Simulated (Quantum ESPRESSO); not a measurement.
# MoSi2N4, 1 layer against a metal electrode: a series in the charge of the slab, part 2 of 3

What law, if any, do the results for MoSi2N4, 1 layer against a metal electrode follow against the charge of the slab?

Quantum ESPRESSO 7.5; plane-wave DFT, PBE, GBRV ultrasoft pseudopotentials.

So far. Step 2 (Relaxing cell and ions of the reference):  The last row is no step: it is a fresh SCF in the final cell with a new plane-wave basis, +2 meV from the row before.

### 3. Self-consistent run, 0 ×10¹³ e/cm²

A run under open boundaries on these atoms gives the vacuum levels.

Level of this step: plane-wave DFT, PBE, GBRV ultrasoft pseudopotentials (Quantum ESPRESSO 7.5).

m2.esm.in reads:

```
&control
  prefix = 'm2.esm'
  outdir = './out'
  pseudo_dir = './pseudo'
  calculation = 'scf'
  tprnfor = .true.
/
&system
  ibrav = 0
  nat = 7
  ntyp = 3
  ecutwfc = 40
  ecutrho = 200
  occupations = 'smearing'
  smearing = 'fd'
  degauss = 0.004
  assume_isolated = 'esm'
  esm_bc = 'bc3'
  tot_charge = 0.0
/
&electrons
  conv_thr = 1e-08
  mixing_beta = 0.4
  electron_maxstep = 120
  mixing_mode = 'plain'
/
ATOMIC_SPECIES
  N   14.0070  n_pbe_v1.2.uspp.F.UPF
  Si  28.0850  si_pbe_v1.uspp.F.UPF
  Mo  95.9500  mo_pbe_v1.uspp.F.UPF
CELL_PARAMETERS angstrom
  2.88702409100000 0.00000000000000 0.00000000000000
  -1.44351204500000 2.50023620400000 0.00000000000000
  0.00000000000000 0.00000000000000 22.86179061700000
ATOMIC_POSITIONS crystal
  N   0.000000000000 0.000000000000 -0.066837121789
  Si  0.333333333300 0.666666666700 -0.043926412789
  N   0.333333333300 0.666666666700 0.032696061911
  Mo  0.000000000000 0.000000000000 0.087482211411
  N   0.333333333300 0.666666666700 0.142268360911
  Si  0.333333333300 0.666666666700 0.218890835611
  N   0.000000000000 0.000000000000 0.241801544611
K_POINTS automatic
  30 30 1 0 0 0
```

Started as:

```
$ OMP_NUM_THREADS=1 mpirun -n 4 pw.x -nk 4 -in m2.esm.in > m2.esm.out
```

What it wrote:

```text
[banner, memory and clock lines left out]
Program PWSCF v.7.5 starts
[citation notice left out]

[...]
Message from routine setup:
[...]
bravais-lattice index     =            0
     lattice parameter (alat)  =       5.4557  a.u.
     unit-cell volume          =    1113.6233 (a.u.)^3
     number of atoms/cell      =            7
     number of atomic types    =            3
     number of electrons       =        42.00
     number of Kohn-Sham states=           25
     kinetic-energy cutoff     =      40.0000  Ry
     charge density cutoff     =     200.0000  Ry
     scf convergence threshold =      1.0E-08
     mixing beta               =       0.4000
     number of iterations used =            8  plain     mixing
     Exchange-correlation= SLA  PW   PBE  PBE
                           (   1   4   3   4   0   0   0)

     Effective Screening Medium Method
     Boundary Conditions: Vacuum-Slab-Metal
     total charge in unit cell        =   0.0000
     grid points for fit at edges     =        4

[...]
PseudoPot. # 1 for N  read from file:
     ./pseudo/n_pbe_v1.2.uspp.F.UPF
     Pseudo is Ultrasoft + core correction, Zval =  5.0
     Generated by new atomic code, or converted to UPF format
     Using radial grid of  729 points,  4 beta functions with:
                l(1) =   0
                l(2) =   0
                l(3) =   1
                l(4) =   1
     Q(r) pseudized with  8 coefficients,  rinner =    0.900   0.900   0.900

     PseudoPot. # 2 for Si read from file:
     ./pseudo/si_pbe_v1.uspp.F.UPF
     Pseudo is Ultrasoft + core correction, Zval =  4.0
     Generated by new atomic code, or converted to UPF format
     Using radial grid of  899 points,  6 beta functions with:
                l(1) =   0
                l(2) =   0
                l(3) =   1
                l(4) =   1
                l(5) =   2
                l(6) =   2
     Q(r) pseudized with  8 coefficients,  rinner =    0.900   0.900   0.900
                                                       0.900   0.900

     PseudoPot. # 3 for Mo read from file:
     ./pseudo/mo_pbe_v1.uspp.F.UPF
     Pseudo is Ultrasoft + core correction, Zval = 14.0
     Generated by new atomic code, or converted to UPF format
     Using radial grid of  889 points,  6 beta functions with:
                l(1) =   0
                l(2) =   0
                l(3) =   1
                l(4) =   1
                l(5) =   2
                l(6) =   2
     Q(r) pseudized with  6 coefficients,  rinner =    1.000   1.000   1.000
                                                       1.000   1.000

     atomic species   valence    mass     pseudopotential
     N                 5.00    14.00700     N ( 1.00)
     Si                4.00    28.08500     Si( 1.00)
     Mo               14.00    95.95000     Mo( 1.00)

      6 Sym. Ops. (no inversion) found

[...]
number of k points=    91  Fermi-Dirac smearing, width (Ry)=  0.0040
[...]
Dense  grid:    53283 G-vectors     FFT dimensions: (  25,  25, 200)

     Smooth grid:    37709 G-vectors     FFT dimensions: (  24,  24, 180)

     Initial potential from superposition of free atoms

     starting charge      41.9976, renormalised to      42.0000

     negative rho (up, down):  1.772E-03 0.000E+00
     Starting wfcs are   37 randomized atomic wfcs

     per-process dynamical memory:    90.0 Mb

     Self-consistent Calculation

     iteration #  1     ecut=    40.00 Ry     beta= 0.40
     Davidson diagonalization with overlap
     ethr =  1.00E-02,  avg # of iterations =  2.2

     negative rho (up, down):  1.249E-03 0.000E+00

     total energy              =    -238.81563765 Ry
     estimated scf accuracy    <       2.07615403 Ry

     iteration #  2     ecut=    40.00 Ry     beta= 0.40
[...]
negative rho (up, down):  1.264E-03 0.000E+00

[...]
total energy              =    -239.02119402 Ry
     estimated scf accuracy    <       0.72743222 Ry

     iteration #  3     ecut=    40.00 Ry     beta= 0.40
[...]
negative rho (up, down):  1.361E-03 0.000E+00

[...]
total energy              =    -239.48922809 Ry
     estimated scf accuracy    <       0.22022843 Ry

     iteration #  4     ecut=    40.00 Ry     beta= 0.40
[...]
c_bands:  2 eigenvalues not converged
     c_bands:  2 eigenvalues not converged
     c_bands:  1 eigenvalues not converged
     c_bands:  1 eigenvalues not converged
[...]
negative rho (up, down):  1.534E-03 0.000E+00

[...]
total energy              =    -239.53406417 Ry
     estimated scf accuracy    <       0.13364870 Ry

     iteration #  5     ecut=    40.00 Ry     beta= 0.40
[...]
negative rho (up, down):  2.058E-03 0.000E+00

[...]
total energy              =    -239.52941923 Ry
     estimated scf accuracy    <       0.03756494 Ry

     iteration #  6     ecut=    40.00 Ry     beta= 0.40
[...]
c_bands:  2 eigenvalues not converged
     c_bands:  2 eigenvalues not converged
[...]
negative rho (up, down):  2.106E-03 0.000E+00

[...]
total energy              =    -239.60591298 Ry
     estimated scf accuracy    <       0.23067644 Ry

[...]
iteration # 18     ecut=    40.00 Ry     beta= 0.40
[...]
negative rho (up, down):  2.191E-03 0.000E+00

[...]
total energy              =    -239.56438818 Ry
     estimated scf accuracy    <       0.00000007 Ry

     iteration # 19     ecut=    40.00 Ry     beta= 0.40
[...]
negative rho (up, down):  2.191E-03 0.000E+00

[...]
total energy              =    -239.56438826 Ry
     estimated scf accuracy    <       0.00000027 Ry

     iteration # 20     ecut=    40.00 Ry     beta= 0.40
[...]
negative rho (up, down):  2.191E-03 0.000E+00

[...]
total energy              =    -239.56438811 Ry
     estimated scf accuracy    <       0.00000024 Ry

     iteration # 21     ecut=    40.00 Ry     beta= 0.40
[...]
negative rho (up, down):  2.192E-03 0.000E+00

[...]
End of self-consistent calculation

          k = 0.0000 0.0000 0.0000 (  4851 PWs)   bands (ev):

   -66.7668 -40.8664 -40.4496 -40.4496 -24.2967 -24.2066 -21.4999 -20.1621
   -14.0638 -11.4448  -9.4953  -9.4953  -9.4372  -9.2531  -9.2531  -9.1136
    -9.1136  -7.8558  -7.8558  -7.7884  -5.5438  -2.5642  -2.5642  -2.2734
    -2.2734

          k = 0.0000 0.0385 0.0000 (  4843 PWs)   bands (ev):

   -66.7654 -40.8642 -40.4607 -40.4520 -24.2780 -24.1887 -21.4835 -20.1600
   -14.0444 -11.4493  -9.5879  -9.4890  -9.3928  -9.3492  -9.2739  -9.1739
    -9.1162  -7.9558  -7.8801  -7.6893  -5.5528  -2.6052  -2.5690  -2.3001
    -2.2410

[...]
the Fermi energy is    -4.5028 ev

!    total energy              =    -239.56438816 Ry
     estimated scf accuracy    <          8.9E-10 Ry
     smearing contrib. (-TS)   =      -0.00000000 Ry
     internal energy E=F+TS    =    -239.56438816 Ry

     The total energy is F=E-TS. E is the sum of the following terms:
     one-electron contribution =  -26409.14047903 Ry
     hartree contribution      =   13202.37356334 Ry
     xc contribution           =     -50.16820599 Ry
     ewald contribution        =   13017.37073352 Ry

     convergence has been achieved in  21 iterations

     negative rho (up, down):  2.192E-03 0.000E+00

     Forces acting on atoms (cartesian axes, Ry/au):

     atom    1 type  1   force =     0.00000000    0.00000000   -0.00257692
     atom    2 type  2   force =     0.00000000   -0.00000000   -0.00464238
     atom    3 type  1   force =     0.00000000   -0.00000000   -0.00065397
     atom    4 type  3   force =     0.00000000    0.00000000   -0.00001403
     atom    5 type  1   force =     0.00000000    0.00000000    0.00062781
     atom    6 type  2   force =     0.00000000   -0.00000000    0.00456969
     atom    7 type  1   force =     0.00000000    0.00000000    0.00247063

     Total force =     0.007483     Total SCF correction =     0.000106

[...]
```

Elapsed: 3.4 min, on 4 MPI ranks of Arm Neoverse V1, shared host; peak memory 0.52 GiB; 14 min of CPU time.

Read from the output:

```
Fermi energy                                                   : -4.503 eV
vacuum line at the lower end of the cell, over the Fermi level : 4.503 eV
slope of the potential above                                   : -3.38e-5 eV/Å
vacuum line at the upper end of the cell, over the Fermi level : 4.503 eV
```

Electrostatic potential energy of an electron; zero at the Fermi level. Potential energy, planar mean against z:

```tsv
z (Å)	potential energy, planar mean (eV)
-11.0	4.50
-10.5	4.50
-10.0	4.50
-9.5	4.50
-9.0	4.50
-8.5	4.50
-8.0	4.50
-7.5	4.50
-7.0	4.50
-6.5	4.50
-6.0	4.50
-5.5	4.50
-5.0	4.50
-4.5	4.50
-4.0	4.49
-3.5	4.44
-3.0	4.21
-2.5	2.98
-2.0	-3.91
-1.5	-21.0
-1.0	-19.0
-0.5	-9.59
0.0	-1.15
0.5	-6.90
1.0	-9.96
1.5	-17.9
2.0	-34.5
2.5	-17.9
3.0	-9.96
3.5	-6.88
4.0	-1.16
4.5	-9.61
5.0	-18.9
5.5	-21.0
6.0	-3.88
6.5	2.93
7.0	4.21
7.5	4.44
8.0	4.49
8.5	4.50
9.0	4.50
9.5	4.50
10.0	4.50
10.5	4.50
11.0	4.50
```

Inside the slab this potential holds the local part of the pseudopotentials, which can be repulsive at the nuclei; only its value in the vacuum has a meaning of its own.

### 4. Self-consistent run, 1 ×10¹³ e/cm²

m3.esm.in, as its differences from the input of step 3:

```diff
@@ -1,3 +1,3 @@
 &control
-  prefix = 'm2.esm'
+  prefix = 'm3.esm'
   outdir = './out'
@@ -18,3 +18,3 @@
   esm_bc = 'bc3'
-  tot_charge = 0.0
+  tot_charge = 0.00738
 /
@@ -25,2 +25,3 @@
   mixing_mode = 'plain'
+  startingpot = 'file'
 /
```

Started as:

```
$ cp -r out/m2.esm.save out/m3.esm.save
$ OMP_NUM_THREADS=1 mpirun -n 4 pw.x -nk 4 -in m3.esm.in > m3.esm.out
```

What it wrote:

```text
[banner, memory and clock lines left out]
Program PWSCF v.7.5 starts
[...]
Message from routine setup:
[...]
number of electrons       =        41.99
     number of Kohn-Sham states=           25
     kinetic-energy cutoff     =      40.0000  Ry
     charge density cutoff     =     200.0000  Ry
[...]
number of k points=    91  Fermi-Dirac smearing, width (Ry)=  0.0040
[...]
Dense  grid:    53283 G-vectors     FFT dimensions: (  25,  25, 200)
[...]
The initial density is read from file :
[...]
negative rho (up, down):  2.191E-03 0.000E+00
     Starting wfcs are   37 randomized atomic wfcs
[...]
negative rho (up, down):  2.189E-03 0.000E+00
[...]
estimated scf accuracy    <       0.00395488 Ry
[...]
negative rho (up, down):  2.188E-03 0.000E+00
[...]
estimated scf accuracy    <       0.02623162 Ry
[...]
negative rho (up, down):  2.188E-03 0.000E+00
[...]
estimated scf accuracy    <       0.00042110 Ry
[...]
negative rho (up, down):  2.191E-03 0.000E+00
[...]
estimated scf accuracy    <       0.00002475 Ry
[...]
negative rho (up, down):  2.195E-03 0.000E+00
[...]
estimated scf accuracy    <       0.00000984 Ry
[...]
negative rho (up, down):  2.202E-03 0.000E+00
[...]
estimated scf accuracy    <       0.00000168 Ry
[...]
negative rho (up, down):  2.202E-03 0.000E+00
[...]
estimated scf accuracy    <       0.00000085 Ry
[...]
negative rho (up, down):  2.203E-03 0.000E+00
[...]
estimated scf accuracy    <       0.00000057 Ry
[...]
negative rho (up, down):  2.204E-03 0.000E+00
[...]
estimated scf accuracy    <       0.00000066 Ry
[...]
negative rho (up, down):  2.204E-03 0.000E+00
[...]
estimated scf accuracy    <       0.00000024 Ry
[...]
negative rho (up, down):  2.204E-03 0.000E+00
[...]
estimated scf accuracy    <       0.00000004 Ry
[...]
negative rho (up, down):  2.204E-03 0.000E+00
[...]
the Fermi energy is    -6.4727 ev
!    total energy              =    -239.56118025 Ry
     estimated scf accuracy    <          4.8E-09 Ry
     smearing contrib. (-TS)   =      -0.00009746 Ry
     internal energy E=F+TS    =    -239.56108280 Ry
[...]
one-electron contribution =  -26406.07111256 Ry
     hartree contribution      =   13199.30251104 Ry
     xc contribution           =     -50.16321481 Ry
     ewald contribution        =   13017.37073352 Ry
     convergence has been achieved in  12 iterations
     negative rho (up, down):  2.204E-03 0.000E+00
[...]
Total force =     0.010787     Total SCF correction =     0.000224
[...]
```

It took 2.6 min on 4 MPI ranks; peak memory 0.65 GiB.

This step gave:

```
Fermi energy                                                   : -6.473 eV
vacuum line at the lower end of the cell, over the Fermi level : 5.455 eV
slope of the potential above                                   : 0.1851 eV/Å
vacuum line at the upper end of the cell, over the Fermi level : 6.473 eV
```

Inside the slab this potential holds the local part of the pseudopotentials, which can be repulsive at the nuclei; only its value in the vacuum has a meaning of its own.

(Continued in part 3 of 3.)

[Logs are printed without paths, hosts, clocks, repeated set-up lines and the standing remarks that a program may print on its own settings, such as how far it seeks lower states.]

[Hosts, paths, dates, database ids (printed as entryN), source tags and the programs' standing remarks are cut or masked in the printed files.]

[Maps of the electrostatic potential energy from the unnamed code leave out the sawtooth potential of an applied field or a dipole correction, so their vacuum need not be flat; planar profiles and work functions include it.]
